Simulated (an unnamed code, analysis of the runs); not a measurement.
# Scatterers in a linear Al chain

Wanted: T(E), conductance and thermopower of the chain with each of a few defects.

Main program and level: unnamed code; DFT LDA, plane waves, PAW; relaxation of a chain's period, in the first sound run; inputs show where later runs differ.

Report form: the programs' logs are mostly left out.

### 1. Starting point

The cell holds 1 atom: 1 Al. Cell: a = 7.500 Å, b = 7.500 Å, c = 2.251 Å, α = 90.0°, β = 90.0°, γ = 90.0°. Vacuum lies along a and b. The structure's axis is c.

Structure file:

```cif
data_structure
_symmetry_space_group_name_H-M 'P 1'
_symmetry_Int_Tables_number 1
_cell_length_a 7.5000
_cell_length_b 7.5000
_cell_length_c 2.2506
_cell_angle_alpha 90.000
_cell_angle_beta 90.000
_cell_angle_gamma 90.000
_cell_volume 126.60
loop_
_atom_site_label
_atom_site_type_symbol
_atom_site_fract_x
_atom_site_fract_y
_atom_site_fract_z
_atom_site_occupancy
Al1 Al 0.50000 0.50000 0.00000 1
```

### 2. Relaxation of atoms and period

Band widths follow the bond lengths, so the chain is relaxed first. The atoms and the third cell vector are free; the box across stays fixed as vacuum. Moments are seeded so that a magnetic state can form if it lies lower. A Fermi-Dirac smearing is set since the result may be a metal. The pressure printed is a third of the stress's trace over the whole box, vacuum included; only the stress along the axis is relaxed.

File input.yaml:

```yaml
crystal:
  lattice:
    - [7.5, 0.0, 0.0]
    - [0.0, 7.5, 0.0]
    - [0.0, 0.0, 2.2506]
  atoms:
    - { symbol: Al, position: [0.5, 0.5, 0.0], spin: 0.5 }
magnetization:
  spin_polarized: true
kpoints:
  mp_grid: { grid: [1, 1, 36] }
scf:
  occupations: { method: fermi_dirac, width: 0.05 }
hamiltonian:
  xc: lda
relax:
  cell: { fix: [a, b, alpha, beta, gamma] }
  max_steps: 60
```

Started as:

```bash
dft run input.yaml --threads 4 --pin off --max-ram 8192MiB --backend cpu --events-out ev --progress --plain --runs-dir out
```

The job ended after 2.3 s (4 threads of AMD EPYC 9B14 (Zen 4), shared host; peak memory 0.37 GiB).

Relaxation path:

```csv
step,energy less that of the first step (eV),largest force component (eV/Å),pressure (GPa),volume (Å³)
1,0.0000,0.0000,1.74,126.60
2,-0.0920,0.0000,0.69,131.26
3,-0.1071,0.0000,0.25,133.74
4,-0.1077,0.0000,0.14,134.41
5*,-0.1088,0.0000,0.15,134.41
```

Relaxation steps marked * repeat the geometry before them on a plane-wave basis chosen anew for their cell, so energy and pressure can jump there.

```csv
cell as run,before,after,change
c (Å),2.251,2.390,+6.2 %
```

The relaxed structure:

```xyz
1
Lattice="7.5000 0.0000 0.0000 0.0000 7.5000 0.0000 0.0000 0.0000 2.3895" Properties=species:S:1:pos:R:3
Al    3.7500    3.7500    0.0000
```

Numbers from this step:

```yaml
energy_at_zero_smearing: -510.6945 eV
cell_length_along_the_wire: 2.390 Å
```

The cell's length comes to 2.390 Å with no moment.

### 3. The wire at its relaxed period

This step: DFT LDA, plane waves, PAW; channels and complex bands of a perfect chain (unnamed code).

At the relaxed period the Bloch states of the perfect chain are found at each energy: those that move forward count the open channels, and those that decay describe how a disturbance dies away inside the wire itself. An energy step of 0.035 eV is under the 0.039 eV that the program asks for its thermal average at 300 K.

File input.yaml:

```yaml
crystal:
  lattice:
    - [7.5, 0.0, 0.0]
    - [0.0, 7.5, 0.0]
    - [0.0, 0.0, 2.3895479573]
  atoms:
    - { symbol: Al, position: [0.5, 0.5, 0.0] }
kpoints:
  mp_grid: { grid: [1, 1, 34] }
scf:
  occupations: { method: fermi_dirac, width: 0.05 }
hamiltonian:
  xc: lda
output:
  transmission:
    e_range: [-2, 2]
    de: 0.035
    kmesh: [1, 1]
    reduced_basis: true
    leads: [[0, 0]]
```

Wall time 3.9 s (4 threads); peak memory 0.44 GiB; 12 s of CPU time.

This step gave:

| Item | Value |
| --- | --- |
| channels at the energy nearest the Fermi level, one spin | 2 |
| conductance of the lead as this run defines it | 2.000 G₀ |
| band gap | 0 eV |

Table of open channels of the lead, one spin by energy, zero at the Fermi level:

```csv
energy (eV),"open channels of the lead, one spin"
-2.000,1
-1.790,1
-1.615,1
-1.405,1
-1.195,0
-0.985,0
-0.810,0
-0.600,0
-0.390,0
-0.215,2
-0.005,2
0.205,2
0.415,2
0.590,2
0.800,2
1.010,3
1.185,3
1.395,3
1.605,3
1.815,3
```

The slowest values at each energy, most degenerate partners merged, listed up to 1.5 1/Å. Table of Im kz of the slowest decaying states by energy, zero at the Fermi level:

```csv
energy (eV),decay 1 (Å⁻¹),decay 2 (Å⁻¹),decay 3 (Å⁻¹),decay 4 (Å⁻¹)
-2.000,0.675,1.13,1.26,1.37
-1.790,0.630,1.10,1.24,1.35
-1.615,0.589,1.08,1.22,1.33
-1.405,0.537,1.06,1.19,1.31
-1.195,0.0313,0.478,1.03,1.17
-0.985,0.0775,0.412,1.00,1.15
-0.810,0.0959,0.346,0.982,1.13
-0.600,0.109,0.246,0.953,1.10
-0.390,0.035,0.116,0.924,1.08
-0.215,0.117,0.899,1.06,1.19
-0.005,0.115,0.868,1.03,1.16
0.205,0.108,0.835,1.00,1.14
0.415,0.0949,0.802,0.974,1.12
0.590,0.0779,0.772,0.950,1.10
0.800,0.0406,0.736,0.920,1.07
1.010,0.697,0.890,1.04,1.18
1.185,0.663,0.864,1.02,1.16
1.395,0.619,0.831,0.994,1.13
1.605,0.573,0.797,0.966,1.11
1.815,0.521,0.762,0.937,1.08
```

By hand: the program gives 2.7549 × 10^14 S/m² over the cell's cross-section of 56.25 Å² = 5.625 × 10^-19 m², so one cell conducts 1.550 × 10^-4 S. Divided by G0 = 2e²/h = 7.748 × 10^-5 S this is 2.00 G0, a resistance of 6.45 kΩ.

At the computed energy nearest the Fermi level there are 2 channels a spin, and the thermal average gives 2.00 G₀.

### 4. Relaxation of the scattering region, 15 atoms, spin none, defect H placed at the side, bridge site

This step: DFT LDA, plane waves, PAW; relaxation of a junction in a chain, ends held (unnamed code).

System of this step: linear Al chain, H placed at the side, bridge site. The cell holds 15 atoms: 14 Al and 1 H. Cell: a = 7.500 Å, b = 7.500 Å, c = 33.454 Å, α = 90.0°, β = 90.0°, γ = 90.0°. Regions: held atoms, 7 atoms (7 Al); free atoms, 8 atoms (7 Al and 1 H). Vacuum lies along a and b. The structure's axis is c.

8 atoms at the defect are free to relax, while 7 stay where the perfect chain has them, so that the ends still repeat as a lead.

File input.yaml:

```yaml
crystal:
  lattice:
    - [7.5, 0.0, 0.0]
    - [0.0, 7.5, 0.0]
    - [0.0, 0.0, 33.453671402]
  atoms:
    - { symbol: Al, position: [0.5, 0.5, 0.0] }
    - { symbol: Al, position: [0.5, 0.5, 0.071428571] }
    - { symbol: Al, position: [0.5, 0.5, 0.142857143] }
    - { symbol: Al, position: [0.5, 0.5, 0.214285714] }
    - { symbol: Al, position: [0.5, 0.5, 0.285714286] }
    - { symbol: Al, position: [0.5, 0.5, 0.357142857] }
    - { symbol: Al, position: [0.5, 0.5, 0.428571429] }
    - { symbol: Al, position: [0.5, 0.5, 0.5] }
    - { symbol: Al, position: [0.5, 0.5, 0.571428571] }
    - { symbol: Al, position: [0.5, 0.5, 0.642857143] }
    - { symbol: Al, position: [0.5, 0.5, 0.714285714] }
    - { symbol: Al, position: [0.5, 0.5, 0.785714286] }
    - { symbol: Al, position: [0.5, 0.5, 0.857142857] }
    - { symbol: Al, position: [0.5, 0.5, 0.928571429] }
    - { symbol: H, position: [0.5, 0.627020927, 0.533637564] }
kpoints:
  mp_grid: { grid: [1, 1, 2] }
scf:
  occupations: { method: fermi_dirac, width: 0.05 }
hamiltonian:
  xc: lda
relax:
  constraints: [{ sites: [0, 1, 2, 3, 11, 12, 13] }]
  f_tol: 0.03
  max_steps: 40
```

It took 13 s on 4 threads; peak memory 1.3 GiB.

Relaxation path:

```csv
step,energy less that of the first step (eV),largest force component (eV/Å)
1,0.0000,3.5614
2,-0.6541,1.7365
3,-0.9039,0.7388
4,-1.0273,0.3143
5,-1.1606,0.2200
6,-1.2098,0.0874
7,-1.2202,0.0576
8,-1.2218,0.0096
```

The run keeps the 2 symmetry operations that it works with, so distortions that break them were not tested.

The atoms that moved most (Å):

```csv
atom,dx,dy,dz,length
Al11,0.000,-0.821,0.018,0.821
Al5,0.000,0.525,0.065,0.529
Al9,0.000,-0.506,0.052,0.509
Al7,0.000,0.444,0.014,0.445
Al8,0.000,-0.434,0.022,0.435
Al6,0.000,-0.406,0.014,0.406
Al10,0.000,0.220,0.114,0.248
H15,0.000,-0.069,0.139,0.155
```

Numbers from this step:

```
energy at zero smearing : -7166.0109 eV
```

The largest force component on a free atom ends at 0.010 eV/Å, under the limit of 0.03. H ends nearest to Al at 1.81 Å and Al at 1.82 Å. 3 atoms of the wire itself, hydrogen apart, moved by over 0.45 Å, up to 0.82 Å.

### 5. Transmission between the leads, 15 atoms, spin none, defect H placed at the side, bridge site

This step: DFT LDA, plane waves, PAW; transmission of a junction in a chain (unnamed code).

The cell is now read as a scatterer between two semi-infinite leads, named by two sites one period apart. The scattering states in its self-consistent potential are matched to the leads' states at each energy. One point across is taken, as for a wire in vacuum.

File input.yaml:

```yaml
crystal:
  lattice:
    - [7.5, 0.0, 0.0]
    - [0.0, 7.5, 0.0]
    - [0.0, 0.0, 33.453671402]
  atoms:
    - { symbol: Al, position: [0.5, 0.5, 0.0] }
    - { symbol: Al, position: [0.5, 0.5, 0.071428571] }
    - { symbol: Al, position: [0.5, 0.5, 0.142857143] }
    - { symbol: Al, position: [0.5, 0.5, 0.214285714] }
    - { symbol: Al, position: [0.5, 0.5700553362, 0.2876457083] }
    - { symbol: Al, position: [0.5, 0.4458631809, 0.3575691987] }
    - { symbol: Al, position: [0.5, 0.5592451009, 0.4289980963] }
    - { symbol: Al, position: [0.5, 0.4420680669, 0.5006517145] }
    - { symbol: Al, position: [0.5, 0.4325242798, 0.5729796145] }
    - { symbol: Al, position: [0.5, 0.529374646, 0.6462635515] }
    - { symbol: Al, position: [0.5, 0.3905275891, 0.7148351324] }
    - { symbol: Al, position: [0.5, 0.5, 0.785714286] }
    - { symbol: Al, position: [0.5, 0.5, 0.857142857] }
    - { symbol: Al, position: [0.5, 0.5, 0.928571429] }
    - { symbol: H, position: [0.5, 0.61782199, 0.5377838018] }
kpoints:
  mp_grid: { grid: [1, 1, 4] }
scf:
  occupations: { method: fermi_dirac, width: 0.05 }
hamiltonian:
  xc: lda
output:
  transmission:
    e_range: [-2, 2]
    de: 0.035
    kmesh: [1, 1]
    reduced_basis: true
    leads: [[13, 0]]
  dos: { projected: true, e_range: [-4, 3] }
  write_potential: true
  write_density: true
  volumetric_format: npy
```

The job ended after 16 s (4 threads; peak memory 1.4 GiB).

This step gave:

| Item | Value |
| --- | --- |
| energy at zero smearing | -7166.0062 eV |
| transmission at the energy nearest the Fermi level, one spin | 1.516 |
| step of the lead's Hamiltonian | 28.7 meV |
| conductance of the junction | 1.525 G₀ |

Table of transmission, one spin by energy, zero at the Fermi level:

```csv
energy (eV),"transmission, one spin"
-2.00,0.289
-1.90,0.169
-1.79,0.00793
-1.69,0.536
-1.58,0.712
-1.48,0.626
-1.37,0.444
-1.23,0.0889
-1.12,0
-1.02,0
-0.92,0
-0.81,0
-0.70,0
-0.60,0
-0.49,0
-0.39,0
-0.28,0.994
-0.18,1.70
-0.07,1.53
-0.01,1.52
0.07,1.54
0.17,1.58
0.28,1.59
0.38,1.60
0.48,1.62
0.59,1.62
0.69,1.59
0.80,1.54
0.91,1.53
1.01,1.60
1.11,1.71
1.22,1.88
1.36,2.11
1.47,2.21
1.57,2.26
1.68,2.28
1.75,2.29
1.78,2.29
1.89,2.26
1.99,2.18
```

Open channels of the lead, one spin against energy, zero at the Fermi level:

```csv
energy (eV),"open channels of the lead, one spin"
-2.000,1
-1.790,1
-1.615,1
-1.405,1
-1.195,0
-0.985,0
-0.810,0
-0.600,0
-0.390,0
-0.215,2
-0.005,2
0.205,2
0.415,2
0.590,2
0.800,2
1.010,3
1.185,3
1.395,3
1.605,3
1.815,3
```

Projected DOS an atom over height of the atomic layer and energy from the Fermi level. Layers: Al Al Al Al Al Al Al Al H Al Al Al Al Al Al (hydrogen named only where alone); broadened by a Gaussian of 0.15 eV, since few k-points sample the long cell.

Ten even steps from '_' (0.00 states/eV) to '@' (2.04 states/eV), each cell a mean:
```
--++--========--__--++======++
==++========++::__--++======++
----==--==--==::__::==--==--==
==--==--++--++--__::==--==--==
++==--++++==++--__--==--++++--
++++**##++++++==__==++++++##++
%%@@@@@@####****__**##%%%%@@@@
%%%%########++--__--**####%%%%
......::----::______::::::....
________........__......______
______......::::__::......____
________......::__......______
..............==::==..........
______........==::==..........
....________....__......______
::::..__........__........__..
______________________________
____............____..____....
__..............____..........
....__........______........__
................__............
______________________________
```
Columns: height of the atomic layer (Å) from 0 to 31.1 (not evenly spaced); rows upwards: energy from the Fermi level (eV) from -3.98 to 1.47.

By hand: the program gives 2.1009 × 10^14 S/m² over the cell's cross-section of 56.25 Å² = 5.625 × 10^-19 m², so one cell conducts 1.182 × 10^-4 S. Divided by G0 = 2e²/h = 7.748 × 10^-5 S this is 1.53 G0, a resistance of 8.46 kΩ.

The conductance is 1.53 G₀, with 2 channels a spin open in the lead. The lead's Hamiltonian steps by 28.7 meV, which the program calls too much for a lead.

### 6. Conductance and thermopower from T(E), 15 atoms

This step: Landauer integrals over the computed T(E), interpolated linearly between its energies (analysis of the runs above).

Conductance and thermopower are moments of T(E) over the thermal window; sliding the window along E stands for a gate that leaves T(E) rigid.

Numbers from this step:

- conductance at 300 K, interpolated from T(E): 1.526 G₀
- thermopower at 300 K: -0.4293 μV/K
- Lorenz number over L0: 1.014

T(E) held rigid; rough near sharp steps of T(E). Conductance at 300 K against shift of the leads' level:

```csv
shift of the leads' level (eV),conductance at 300 K (G₀)
-1.65,0.596
-1.55,0.682
-1.45,0.580
-1.40,0.495
-1.30,0.281
-1.20,0.0550
-0.45,0.0314
-0.35,0.532
-0.25,1.23
-0.20,1.50
-0.10,1.56
0.00,1.53
0.10,1.56
0.20,1.58
0.30,1.60
0.35,1.60
0.45,1.62
0.55,1.62
0.65,1.60
0.75,1.56
0.85,1.53
0.90,1.54
1.00,1.60
1.10,1.70
1.20,1.85
1.30,2.01
1.40,2.15
1.45,2.19
1.55,2.25
1.65,2.27
```

T(E) held rigid; rough near sharp steps of T(E). Table of thermopower at 300 K by shift of the leads' level:

shift of the leads' level (eV), thermopower at 300 K (μV/K) and a bar from the least value:
```
    -1.65        -30 #####
    -1.50         12 ########
    -1.40         27 #########
    -1.25        107 ###############
    -1.15        332 ##############################
    -0.35       -107 
    -0.25        -36 #####
    -0.10          3 #######
     0.00          0 #######
     0.15         -1 #######
     0.25          0 #######
     0.40         -1 #######
     0.50          0 #######
     0.65          1 #######
     0.75          2 #######
     0.90         -1 #######
     1.00         -4 #######
     1.15         -6 #######
     1.25         -6 #######
     1.40         -4 #######
     1.50         -2 #######
     1.65         -1 #######
```

The two levels move by half the bias each and T(E) is held rigid. Current from the zero-bias T(E) against bias:

```csv
bias (V),current from the zero-bias T(E) (μA)
0.000,0
0.100,11.8
0.200,23.8
0.300,36.0
0.400,48.2
0.500,59.7
0.600,70.1
0.700,79.1
0.800,86.6
0.900,93.2
1.000,99.5
1.100,106
1.200,112
1.300,118
1.400,124
1.500,131
1.600,137
1.700,143
1.800,148
1.900,154
2.000,161
```

By hand, Mott's formula: S = −(π²k²T/3e) d ln T/dE, and π²k²T/3e = 7.33 μV/K × eV at 300 K. The computed T is 1.53 at -0.075 eV and 1.54 at +0.065 eV, so d ln T/dE ≈ 0.0825 per eV and S ≈ -0.605 μV/K, against -0.429 from the integrals.

The thermopower is -0.429 μV/K. The Lorenz ratio is 1.01, where the Wiedemann-Franz law gives 1. Moving the level by up to 0.1 eV either way gives -1.6 to 3.0 μV/K.

### 7. Relaxing the junction, 14 atoms, spin collinear, defect one Al replaced by Ni

This step: DFT LDA, plane waves, PAW; relaxation of a junction in a chain, ends held (unnamed code).

System of this step: linear Al chain, one Al replaced by Ni. The cell holds 14 atoms: 13 Al and 1 Ni. Its edges and angles: a = 7.500 Å, b = 7.500 Å, c = 33.508 Å, α = 90.0°, β = 90.0°, γ = 90.0°. Regions: held atoms, 7 atoms (7 Al); free atoms, 7 atoms (6 Al and 1 Ni). Vacuum lies along a and b. The structure's axis is c.

7 atoms at the defect are free to relax, while 7 stay where the perfect chain has them, so that the ends still repeat as a lead.

File input.yaml:

```yaml
crystal:
  lattice:
    - [7.5, 0.0, 0.0]
    - [0.0, 7.5, 0.0]
    - [0.0, 0.0, 33.507671402]
  atoms:
    - { symbol: Al, position: [0.5, 0.5, 0.0] }
    - { symbol: Al, position: [0.5, 0.5, 0.071313459] }
    - { symbol: Al, position: [0.5, 0.5, 0.142626918] }
    - { symbol: Al, position: [0.5, 0.5, 0.213940378] }
    - { symbol: Al, position: [0.5, 0.5, 0.285253837] }
    - { symbol: Al, position: [0.5, 0.5, 0.356567296] }
    - { symbol: Al, position: [0.5, 0.5, 0.427880755] }
    - { symbol: Ni, position: [0.5, 0.5, 0.5], spin: 1.0 }
    - { symbol: Al, position: [0.5, 0.5, 0.572119245] }
    - { symbol: Al, position: [0.5, 0.5, 0.643432704] }
    - { symbol: Al, position: [0.5, 0.5, 0.714746163] }
    - { symbol: Al, position: [0.5, 0.5, 0.786059622] }
    - { symbol: Al, position: [0.5, 0.5, 0.857373082] }
    - { symbol: Al, position: [0.5, 0.5, 0.928686541] }
magnetization:
  spin_polarized: true
kpoints:
  mp_grid: { grid: [1, 1, 2] }
scf:
  occupations: { method: fermi_dirac, width: 0.05 }
hamiltonian:
  xc: lda
relax:
  constraints: [{ sites: [0, 1, 2, 3, 11, 12, 13] }]
  f_tol: 0.03
  max_steps: 40
```

It took 41 s on 4 threads; peak memory 2.1 GiB; 2.5 min of CPU time.

Relaxation path:

```csv
step,energy less that of the first step (eV),largest force component (eV/Å)
1,0.0000,2.1697
2,-0.3678,0.7610
3,-0.4152,0.0654
4,-0.4157,0.0018
```

The run keeps the 16 symmetry operations that it works with, so distortions that break them were not tested.

The atoms that moved most (Å):

```csv
atom,dx,dy,dz,length
Al7,0.000,0.000,0.200,0.200
Al9,0.000,0.000,-0.200,0.200
Al6,0.000,0.000,0.039,0.039
Al10,0.000,0.000,-0.039,0.039
Al5,0.000,0.000,0.017,0.017
Al11,0.000,0.000,-0.017,0.017
```

Final coordinates:

```cif
data_structure
_symmetry_space_group_name_H-M 'P 1'
_symmetry_Int_Tables_number 1
_cell_length_a 7.5000
_cell_length_b 7.5000
_cell_length_c 33.5077
_cell_angle_alpha 90.000
_cell_angle_beta 90.000
_cell_angle_gamma 90.000
_cell_volume 1884.81
loop_
_atom_site_label
_atom_site_type_symbol
_atom_site_fract_x
_atom_site_fract_y
_atom_site_fract_z
_atom_site_occupancy
Al1 Al 0.50000 0.50000 0.00000 1
Al2 Al 0.50000 0.50000 0.07131 1
Al3 Al 0.50000 0.50000 0.14263 1
Al4 Al 0.50000 0.50000 0.21394 1
Al5 Al 0.50000 0.50000 0.28575 1
Al6 Al 0.50000 0.50000 0.35772 1
Al7 Al 0.50000 0.50000 0.43385 1
Ni8 Ni 0.50000 0.50000 0.50000 1
Al9 Al 0.50000 0.50000 0.56615 1
Al10 Al 0.50000 0.50000 0.64228 1
Al11 Al 0.50000 0.50000 0.71425 1
Al12 Al 0.50000 0.50000 0.78606 1
Al13 Al 0.50000 0.50000 0.85737 1
Al14 Al 0.50000 0.50000 0.92869 1
```

This step gave:

```
energy at zero smearing : -12409.8863 eV
total moment            : 1.647 μB
absolute moment         : 3.912 μB
```

Site moment by atom:

```csv
atom,site moment (μB)
Al1,0.059
Al2,0.010
Al3,-0.066
Al4,-0.043
Al5,0.070
Al6,0.105
Al7,0.014
Ni8,0.230
Al9,0.014
Al10,0.105
Al11,0.070
Al12,-0.043
Al13,-0.066
Al14,0.010
```

The largest force component on a free atom ends at 0.002 eV/Å, under the limit of 0.03. Ni ends nearest to Al at 2.22 Å and Al at 2.22 Å; its sphere holds +0.23 μB.

[end of part 1 of 2]

[Logs are printed without paths, hosts, clocks, repeated set-up lines and the standing remarks that a program may print on its own settings, such as how far it seeks lower states.]

[Hosts, paths, dates, database ids (printed as entryN), source tags and the programs' standing remarks are cut or masked in the printed files.]
